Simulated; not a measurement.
# The stack of W2CCl2 MXene under 2H-MoS2, shifted by a third of the diagonal under a gate, part 2 of 3

Wanted: Fermi level and gate voltage of the stack of W2CCl2 MXene under 2H-MoS2, shifted by a third of the diagonal as it is charged.

Plane-wave DFT, LDA, built-in PAW.

So far. Step 2 (Relaxation): The lattice constant a goes from 3.153 to 3.234 Å.

## (3) Gated layer, added electrons 0, start network

The slab is cut off from its images along the normal. A charged sheet stands for each gate, the layer takes the opposite charge, and a barrier ahead of the sheet keeps electrons from leaking to it. The uncharged case sets the zero; a dense mesh is needed because few carriers fill a small part of the zone.

The cell differs from the one that the last finished run ended in (c 55.376 → 54.231 Å).

Contents of input.yaml:

```yaml
crystal:
  lattice:
    - [3.234254698, 0.0, 0.0]
    - [-1.617127349, 2.8009467308, 0.0]
    - [0.0, 0.0, 54.230738056]
  atoms:
    - { symbol: Cl, position: [0.3333333333, 0.6666666667, 0.3890782378] }
    - { symbol: W, position: [0.6666666667, 0.3333333333, 0.4224591761] }
    - { symbol: C, position: [0.0, 0.0, 0.4398730226] }
    - { symbol: W, position: [0.3333333333, 0.6666666667, 0.457449141] }
    - { symbol: Cl, position: [0.6666666667, 0.3333333333, 0.4906644773] }
    - { symbol: S, position: [0.6666666667, 0.3333333333, 0.5551106974] }
    - { symbol: Mo, position: [0.3333333333, 0.6666666667, 0.5830171453] }
    - { symbol: S, position: [0.6666666667, 0.3333333333, 0.6109217622] }
  periodic: [true, true, false]
  symmetry: { detect: true }
kpoints:
  mp_grid: { grid: [54, 54, 1] }
  band_path:
    path: [[0, 0, 0], [0.5, 0, 0], [0.33333333, 0.33333333, 0], [0, 0, 0]]
    npoints: 16
hamiltonian:
  xc: lda
scf:
  occupations: { method: fermi_dirac, width: 0.02585 }
  convergence: { dr2_threshold: 1.0e-10 }
output:
  forces: true
  eigenvalues: true
  dos: { projected: true, e_range: [-3, 3], de: 0.01 }
  write_potential: true
  write_density: true
  volumetric_format: npy
  elf: true
external_charges:
  - { charge: 0, barrier: 10, axis: 3, height: 36.631, sigma: 0.25 }
```

Launch:

```bash
$ dft run input.yaml --threads 8 --pin off --max-ram 12288MiB --backend cpu --events-out ev --progress --plain --runs-dir out
```

Numbers of over 12 decimals in the logs are rounded to 6 here.

The log of the run:

```text
[...]
Crystal: 8 atoms, lattice volume = 491.275 Å³
Basis set: ecut = 420 eV, 9781 PW (Γ)
Bands: 44, of which v1, the nominal top of the filled ones, is band 36 counted from 1 (35 counted from 0)
Symmetry: 6 space group operations
[...]
k-points: 271 of 2916 (time reversal used)
[...]
SCF iter   1: F=—  HF=-29176.800159 eV  |F-HF|=—  |Δ(HF+E_count)|=         —  Δρ=7.82e-3  dr2=1.61e0  ethr=1.77e-3  ⟨swp⟩=15.2  Hψ=92213  notcnv=0  defer=55
[...]
SCF iter  20: F=-29176.656806 eV  HF=-29176.656806 eV  |F-HF|=4.07e-10  |Δ(HF+E_count)|=  3.27e-10  Δρ=4.83e-8  dr2=3.40e-11  ethr=1.00e-12  ⟨swp⟩=24.5  Hψ=126835  notcnv=0
SCF 1 converged in 20 iterations: F = -29176.656806 eV  dr2 = 3.40e-11
[...]
NSCF: frozen V_eff on 49 k-points
[...]
SCF converged after 20 iterations
Free energy (F): -29176.656806 eV
[...]
Internal energy: -29176.648359 eV  (E = F + TS)
E sigma→0 (E₀):  -29176.652583 eV
Entropy (-TS):   -0.008447 eV (-1.056 meV/atom)
Fermi energy:    -4.500770 eV
[...]
--- Forces (eV/Å), atoms and charges each counted from 1 ---
  atom   1  Cl     0.00000000     0.00000000    -0.01565620
  atom   2  W      0.00000000    -0.00000000    -0.04936740
  atom   3  C      0.00000000     0.00000000     0.00166026
  atom   4  W      0.00000000     0.00000000     0.04207625
  atom   5  Cl     0.00000000    -0.00000000     0.02198670
  atom   6  S      0.00000000    -0.00000000    -0.00816319
  atom   7  Mo     0.00000000     0.00000000     0.00095166
  atom   8  S      0.00000000    -0.00000000     0.00188228
  external charge   1     0.00000000     0.00000000     0.00417420
  max |Σ_I F_I| component, the external charges' with the atoms': 4.55e-4 eV/Å
--- Band table (eV; the first three rows and the last of 271) ---
  k-point 0: bands = [... 32 lower, -7.6285, -7.3652, -5.6113, -5.0986, -4.0365, -4.0365, -3.8725, -3.2422, ... 4 higher]
  k-point 1: bands = [... 32 lower, -7.6366, -7.3152, -5.6149, -5.0997, -4.0802, -4.0358, -3.8144, -3.2506, ... 4 higher]
  k-point 2: bands = [... 32 lower, -7.6603, -7.2199, -5.6259, -5.1035, -4.1569, -4.0335, -3.6956, -3.2746, ... 4 higher]
  k-point 270: bands = [... 32 lower, -6.6857, -6.5013, -6.4809, -6.0035, -4.5420, -3.2283, -3.2161, -3.1756, ... 4 higher]
```

Run time: 2.8 min. Hardware: 8 threads of Arm Neoverse V2, shared host; peak memory 4 GiB; 22 min of CPU time.

In the SCF lines HF is the Harris–Foulkes energy and dr2 the Hartree energy of the density residual, in eV; the loop may stop once dr2 is under the threshold and the program's other checks hold. Hψ counts applications of the Hamiltonian.

Numbers from this step:

```yaml
energy_at_zero_smearing: -29176.6526 eV
potential_beyond_the_upper_barrier_and_gate_less_the_barrier_from_the_fermi_level: 4.844 eV
```

Running mean over a fixed 2.7 Å (it still follows the layers) of the planar mean; beyond a gate it holds the 10 eV model barrier. The electron's electrostatic potential energy less the Fermi level by z:

z (Å), electron's electrostatic potential energy less the Fermi level (eV) and a bar from the least value:
```
        4        4.2 ####################
        5        4.2 ####################
        6        4.2 ####################
        7        4.2 ####################
        8        4.2 ####################
        9        4.2 ####################
       10        4.2 ####################
       11        4.2 ####################
       12        4.2 ####################
       13        4.2 ####################
       14        4.2 ####################
       15        4.2 ####################
       16        4.2 ####################
       17        4.2 ####################
       18        4.1 ####################
       19        3.7 ###################
       20       -0.4 ###############
       21       -4.4 ############
       22      -10.9 #####
       23      -13.4 ###
       24      -16.4 
       25      -12.6 ####
       26       -9.3 #######
       27       -3.0 #############
       28        0.8 ################
       29       -0.2 ################
       30       -5.5 ###########
       31      -11.6 #####
       32      -11.7 #####
       33       -7.3 #########
       34       -1.0 ###############
       35        3.7 ###################
       36        7.5 #######################
       37       11.2 ##########################
       38       14.5 ##############################
       39       14.8 ##############################
       40       14.8 ##############################
       41       14.8 ##############################
       42       14.8 ##############################
       43       14.8 ##############################
       44       14.8 ##############################
       45       14.8 ##############################
       46       14.8 ##############################
       47       14.8 ##############################
       48       14.8 ##############################
       49       14.8 ##############################
       50       14.8 ##############################
```

The density of states has structure finer than the step of the table below, so its rows give means over 0.1 eV, whole bins alone (the curve runs from -3 to 1.27 eV). Peaks (eV: height): -2.23: 11.0, -0.11: 5.94, 0.47: 11.1, 0.65: 13.2, 0.70: 12.6, 0.79: 9.80, 1.02: 18.0.

The density of states by energy, zero at the Fermi level; means over each step:

```csv
energy (eV),density of states (states/eV a cell)
-2.9,3.95
-2.8,3.58
-2.7,3.20
-2.6,3.04
-2.5,3.25
-2.4,3.21
-2.3,5.51
-2.2,6.58
-2.1,4.05
-2.0,3.99
-1.9,3.37
-1.8,2.54
-1.7,2.06
-1.6,1.83
-1.5,1.47
-1.4,1.25
-1.3,1.24
-1.2,1.27
-1.1,0.952
-1.0,1.02
-0.9,1.66
-0.8,1.97
-0.7,2.98
-0.6,2.24
-0.5,1.40
-0.4,1.17
-0.3,1.20
-0.2,1.31
-0.1,3.57
0.0,4.07
0.1,3.10
0.2,2.44
0.3,1.58
0.4,3.57
0.5,5.97
0.6,5.93
0.7,9.67
0.8,7.88
0.9,6.58
1.0,13.2
1.1,9.81
1.2,6.17
```

Projected DOS per atom over height of the atomic layer and energy from the Fermi level. Layers: Cl W C W Cl S Mo S from below.

Ten even steps from '0' (0.00 states/eV) to '9' (4.05 states/eV), each cell a mean:
```
01010162
04040393
04040141
03030171
03030010
01010000
03030000
02020000
01010000
01010000
02020000
01010000
00000000
00000000
00000010
00000020
00000040
01010151
01010222
01010201
00000202
00000313
```
Columns: height of the atomic layer (Å) from 21.1 to 33.1 (not evenly spaced); rows upwards: energy from the Fermi level (eV) from -2.98 to 1.27.

The electronic bands at the labelled points (eV, zero at the Fermi level):

| point | band 33 | band 34 | band 35 | band 36 | band 37 | band 38 | band 39 | band 40 |
| --- | --- | --- | --- | --- | --- | --- | --- | --- |
| Γ | -3.13 | -2.86 | -1.11 | -0.60 | 0.46 | 0.46 | 0.63 | 1.26 |
| halfway | -2.52 | -2.04 | -2.00 | -0.99 | 0.01 | 0.65 | 0.92 | 0.94 |
| M | -2.58 | -1.99 | -0.48 | 0.22 | 0.60 | 0.63 | 0.90 | 1.16 |
| halfway | -3.04 | -1.81 | -1.29 | -0.68 | 0.49 | 1.05 | 1.30 | 1.50 |
| K | -2.19 | -2.00 | -1.98 | -1.50 | -0.04 | 1.27 | 1.28 | 1.33 |
| halfway | -2.60 | -2.29 | -2.15 | -0.20 | 0.14 | 0.36 | 0.66 | 1.06 |
| Γ | -3.13 | -2.86 | -1.11 | -0.60 | 0.46 | 0.46 | 0.63 | 1.26 |

ELF in the ca plane at fractional y = 0.333, with atoms of W and Cl and S within 0.2 Å of it. It is the smooth field of the valence electrons, not physical close to the nuclei.

Ten even steps from '0' (0.00) to '9' (0.94), each cell a mean:
```
54333212588987301788887312588888742000000000
56533213787798403998457523774599974200000000
14633214774599503996027523650289985200000000
66533213787898403898568523675699974100000000
44333211478886201688886322478888641000000000
23443221134432000134542222235442100000000000
24553332111000000001121233112110000000000000
23453221235542000245553222245543200000000000
```
Columns run along c (16.0 Å, from fractional 0.42 to 0.72 of the cell), rows up along a (3.2 Å). Atoms in or near the plane, at fractional coordinates: W at (0.42, 0.67), Cl at (0.49, 0.67), S at (0.56, 0.67), S at (0.61, 0.67).

Electrostatic potential energy in the ca plane at fractional y = 0.333, with atoms of W and Cl and S within 0.2 Å of it. With pseudopotentials it is smooth inside the atoms' cores, unlike the true potential.

Ten even steps from '0' (-58 eV) to '9' (0 eV), each cell a mean:
```
99999999999999999985335788888865799999975578
99999999999999999862001589998510279999842247
99999999999999999850000489998300069999723327
99999999999999999862001688998511279999842247
99999999999999999886446788888876799999986678
99999999999999988888888877678999999999999988
99999999999999988899988876568999999999999987
99999999999999988888888887678999999999999988
```
Columns run along c (16.0 Å, from fractional 0.28 to 0.58 of the cell; values clipped at the 3rd and 97th percentile), rows up along a (3.2 Å). Atoms in or near the plane, at fractional coordinates: W at (0.42, 0.67), Cl at (0.49, 0.67), S at (0.56, 0.67).

Valence density in the ca plane at fractional y = 0.333, with atoms of W and Cl and S within 0.2 Å of it. It is the smooth field of the valence electrons, not physical close to the nuclei.

Ten steps, logarithmic in the rise over the least value, from '0' (0.0 e/Å³) to '9' (4.9 e/Å³), each cell a mean:
```
00000000000001233346786554434566642112356655
00000000000000122358999643335677763113566665
00000000000000112369999743335765764213565565
00000000000001122358998644335677753113566665
00000000000001234445776554444566542112355655
00000000000012455443445555554333321001233444
00000000000012455543345556654322210000122334
00000000000012345443445555543344321001234444
```
Columns run along c (16.0 Å, from fractional 0.28 to 0.58 of the cell), rows up along a (3.2 Å). Atoms in or near the plane, at fractional coordinates: W at (0.42, 0.67), Cl at (0.49, 0.67), S at (0.56, 0.67).

There is no gap.

## (4) Gated layer, added electrons -1×10¹³ per cm², start atoms

input.yaml, as its differences from that of step 3:

```diff
@@ -16,7 +16,5 @@
   symmetry: { detect: true }
+total_charge: 0.009059
 kpoints:
   mp_grid: { grid: [54, 54, 1] }
-  band_path:
-    path: [[0, 0, 0], [0.5, 0, 0], [0.33333333, 0.33333333, 0], [0, 0, 0]]
-    npoints: 16
 hamiltonian:
@@ -29,3 +27,2 @@
   eigenvalues: true
-  dos: { projected: true, e_range: [-3, 3], de: 0.01 }
   write_potential: true
@@ -33,4 +30,4 @@
   volumetric_format: npy
-  elf: true
 external_charges:
   - { charge: 0, barrier: 10, axis: 3, height: 36.631, sigma: 0.25 }
+  - { charge: -0.009059, axis: 3, height: 38.131, sigma: 0.5 }
```

The log of the run:

```text
[...]
Crystal: 8 atoms, lattice volume = 491.275 Å³
Basis set: ecut = 420 eV, 9781 PW (Γ)
Bands: 44, of which v1, the nominal top of the filled ones, is band 36 counted from 1 (35 counted from 0)
Symmetry: 6 space group operations
[...]
k-points: 271 of 2916 (time reversal used)
[...]
SCF iter   1: F=—  HF=-29182.011748 eV  |F-HF|=—  |Δ(HF+E_count)|=         —  Δρ=4.86e-2  dr2=3.20e1  ethr=3.10e-3  ⟨swp⟩=14.3  Hψ=91590  notcnv=0
[...]
SCF iter  23: F=-29176.609687 eV  HF=-29176.609687 eV  |F-HF|=4.00e-11  |Δ(HF+E_count)|=  1.78e-10  Δρ=5.85e-8  dr2=2.58e-11  ethr=1.00e-12  ⟨swp⟩=26.9  Hψ=132072  notcnv=0
SCF 1 converged in 23 iterations: F = -29176.609687 eV  dr2 = 2.58e-11
[...]
SCF converged after 23 iterations
Free energy (F): -29176.609687 eV
[...]
Internal energy: -29176.601399 eV  (E = F + TS)
E sigma→0 (E₀):  -29176.605543 eV
Entropy (-TS):   -0.008288 eV (-1.036 meV/atom)
Fermi energy:    -4.885035 eV
[...]
--- Forces (eV/Å), atoms and charges each counted from 1 ---
  atom   1  Cl     0.00000000     0.00000000    -0.01541479
  atom   2  W      0.00000000    -0.00000000    -0.04860303
  atom   3  C      0.00000000     0.00000000     0.00126683
  atom   4  W      0.00000000     0.00000000     0.04576463
  atom   5  Cl     0.00000000    -0.00000000     0.01749519
  atom   6  S      0.00000000    -0.00000000    -0.01716438
  atom   7  Mo    -0.00000000    -0.00000000    -0.00944485
  atom   8  S      0.00000000    -0.00000000     0.02273106
  external charge   1     0.00000000     0.00000000     0.00373736
  external charge   2     0.00000000     0.00000000    -0.00081982
  max |Σ_I F_I| component, the external charges' with the atoms': 4.52e-4 eV/Å
--- Band table (eV; the first three rows and the last of 271) ---
  k-point 0: bands = [... 32 lower, -7.9744, -7.6961, -5.9504, -5.4829, -4.4206, -4.4206, -4.2566, -3.5866, ... 4 higher]
  k-point 1: bands = [... 32 lower, -7.9824, -7.6479, -5.9540, -5.4840, -4.4643, -4.4199, -4.1985, -3.5951, ... 4 higher]
  k-point 2: bands = [... 32 lower, -8.0062, -7.5542, -5.9652, -5.4878, -4.5410, -4.4177, -4.0796, -3.6191, ... 4 higher]
  k-point 270: bands = [... 32 lower, -7.0697, -6.8858, -6.8642, -6.3500, -4.8920, -3.6127, -3.5998, -3.5574, ... 4 higher]
```

Run time: 3 min. Hardware: 8 threads; peak memory 4 GiB.

Numbers from this step:

* energy at zero smearing: -29176.6055 eV
* potential beyond the upper barrier and gate, less the barrier, from the Fermi level: 5.613 eV

Against the uncharged case this takes -0.77 V.

## (5) Gated layer, added electrons -2×10¹³ per cm², start atoms

input.yaml, as its differences from that of step 4:

```diff
@@ -16,3 +16,3 @@
   symmetry: { detect: true }
-total_charge: 0.009059
+total_charge: 0.018118
 kpoints:
@@ -32,2 +32,2 @@
   - { charge: 0, barrier: 10, axis: 3, height: 36.631, sigma: 0.25 }
-  - { charge: -0.009059, axis: 3, height: 38.131, sigma: 0.5 }
+  - { charge: -0.018118, axis: 3, height: 38.131, sigma: 0.5 }
```

The log of the run:

```text
[...]
Crystal: 8 atoms, lattice volume = 491.275 Å³
Basis set: ecut = 420 eV, 9781 PW (Γ)
Bands: 44, of which v1, the nominal top of the filled ones, is band 36 counted from 1 (35 counted from 0)
Symmetry: 6 space group operations
[...]
k-points: 271 of 2916 (time reversal used)
[...]
--- Band table (eV; the first three rows and the last of 271) ---
  k-point 0: bands = [... 32 lower, -8.3028, -8.0128, -6.2729, -5.8871, -4.8245, -4.8245, -4.6604, -3.9349, ... 4 higher]
  k-point 1: bands = [... 32 lower, -8.3109, -7.9660, -6.2766, -5.8881, -4.8682, -4.8238, -4.6022, -3.9361, ... 4 higher]
  k-point 2: bands = [... 32 lower, -8.3347, -7.8735, -6.2880, -5.8919, -4.9448, -4.8215, -4.4833, -3.9475, ... 4 higher]
  k-point 270: bands = [... 32 lower, -7.4732, -7.2904, -7.2666, -6.6792, -5.2239, -4.0172, -4.0030, -3.9576, ... 4 higher]
[key lines of the parts left out:]
SCF converged after 20 iterations
Free energy (F): -29176.555940 eV
Fermi energy:    -5.289222 eV
```

The job ended after 2.9 min (8 threads; peak memory 4 GiB; 23 min of CPU time).

Against the uncharged case this takes -1.58 V.

## (6) Gated layer, added electrons -4×10¹³ per cm², start atoms

input.yaml, as its differences from that of step 5:

```diff
@@ -16,3 +16,3 @@
   symmetry: { detect: true }
-total_charge: 0.018118
+total_charge: 0.036236
 kpoints:
@@ -32,2 +32,2 @@
   - { charge: 0, barrier: 10, axis: 3, height: 36.631, sigma: 0.25 }
-  - { charge: -0.018118, axis: 3, height: 38.131, sigma: 0.5 }
+  - { charge: -0.036236, axis: 3, height: 38.131, sigma: 0.5 }
```

The log of the run:

```text
[...]
Crystal: 8 atoms, lattice volume = 491.275 Å³
Basis set: ecut = 420 eV, 9781 PW (Γ)
Bands: 44, of which v1, the nominal top of the filled ones, is band 36 counted from 1 (35 counted from 0)
Symmetry: 6 space group operations
[...]
k-points: 271 of 2916 (time reversal used)
[...]
--- Band table (eV; the first three rows and the last of 271) ---
  k-point 0: bands = [... 32 lower, -8.8168, -8.5270, -6.8516, -6.7735, -5.7790, -5.7790, -5.6144, -4.8920, ... 4 higher]
  k-point 1: bands = [... 32 lower, -8.8249, -8.4802, -6.8532, -6.7767, -5.8227, -5.7783, -5.5561, -4.8929, ... 4 higher]
  k-point 2: bands = [... 32 lower, -8.8487, -8.3877, -6.8588, -6.7862, -5.8992, -5.7760, -5.4368, -4.8933, ... 4 higher]
  k-point 270: bands = [... 32 lower, -8.4259, -8.2496, -8.2093, -7.1940, -5.7391, -4.9757, -4.9551, -4.8985, ... 4 higher]
[key lines of the parts left out:]
SCF converged after 21 iterations
Free energy (F): -29176.425196 eV
Fermi energy:    -6.245899 eV
```

Run time: 3 min. Hardware: 8 threads; peak memory 4 GiB.

Against the uncharged case this takes -3.50 V.

## (7) Gated layer, added electrons -7×10¹³ per cm², start atoms

input.yaml, as its differences from that of step 6:

```diff
@@ -16,3 +16,3 @@
   symmetry: { detect: true }
-total_charge: 0.036236
+total_charge: 0.063413
 kpoints:
@@ -32,2 +32,2 @@
   - { charge: 0, barrier: 10, axis: 3, height: 36.631, sigma: 0.25 }
-  - { charge: -0.036236, axis: 3, height: 38.131, sigma: 0.5 }
+  - { charge: -0.063413, axis: 3, height: 38.131, sigma: 0.5 }
```

The log of the run:

```text
[...]
Crystal: 8 atoms, lattice volume = 491.275 Å³
Basis set: ecut = 420 eV, 9781 PW (Γ)
Bands: 44, of which v1, the nominal top of the filled ones, is band 36 counted from 1 (35 counted from 0)
Symmetry: 6 space group operations
[...]
k-points: 271 of 2916 (time reversal used)
[...]
--- Band table (eV; the first three rows and the last of 271) ---
  k-point 0: bands = [... 32 lower, -9.6760, -9.3791, -8.2040, -7.6227, -7.1336, -7.1336, -6.9682, -6.2495, ... 4 higher]
  k-point 1: bands = [... 32 lower, -9.6841, -9.3334, -8.2051, -7.6264, -7.1772, -7.1328, -6.9098, -6.2504, ... 4 higher]
  k-point 2: bands = [... 32 lower, -9.7078, -9.2423, -8.2090, -7.6376, -7.2534, -7.1306, -6.7902, -6.2506, ... 4 higher]
  k-point 270: bands = [... 32 lower, -9.7786, -9.6094, -9.5279, -8.0535, -6.6018, -6.3346, -6.3081, -6.2434, ... 4 higher]
[key lines of the parts left out:]
SCF converged after 19 iterations
Free energy (F): -29176.167527 eV
Fermi energy:    -7.602583 eV
```

Elapsed: 2.9 min, on 8 threads; peak memory 4 GiB; 23 min of CPU time.

Against the uncharged case this takes -6.21 V.

[end of part 2 of 3]

[Logs are printed without paths, hosts, clocks, repeated set-up lines and the standing remarks that a program may print on its own settings, such as how far it seeks lower states.]

[Hosts, paths, dates, database ids (printed as entryN), source tags and the programs' standing remarks are cut or masked in the printed files.]

[Maps of the electrostatic potential energy from the program leave out the sawtooth potential of an applied field or a dipole correction, so their vacuum need not be flat; planar profiles and work functions include it.]

[The density of states shown here was stored with 400 of the rows of the run's finer table, so its peaks can read low, often by over a quarter, or be missed, and its means over a window can be off by a tenth or more.]
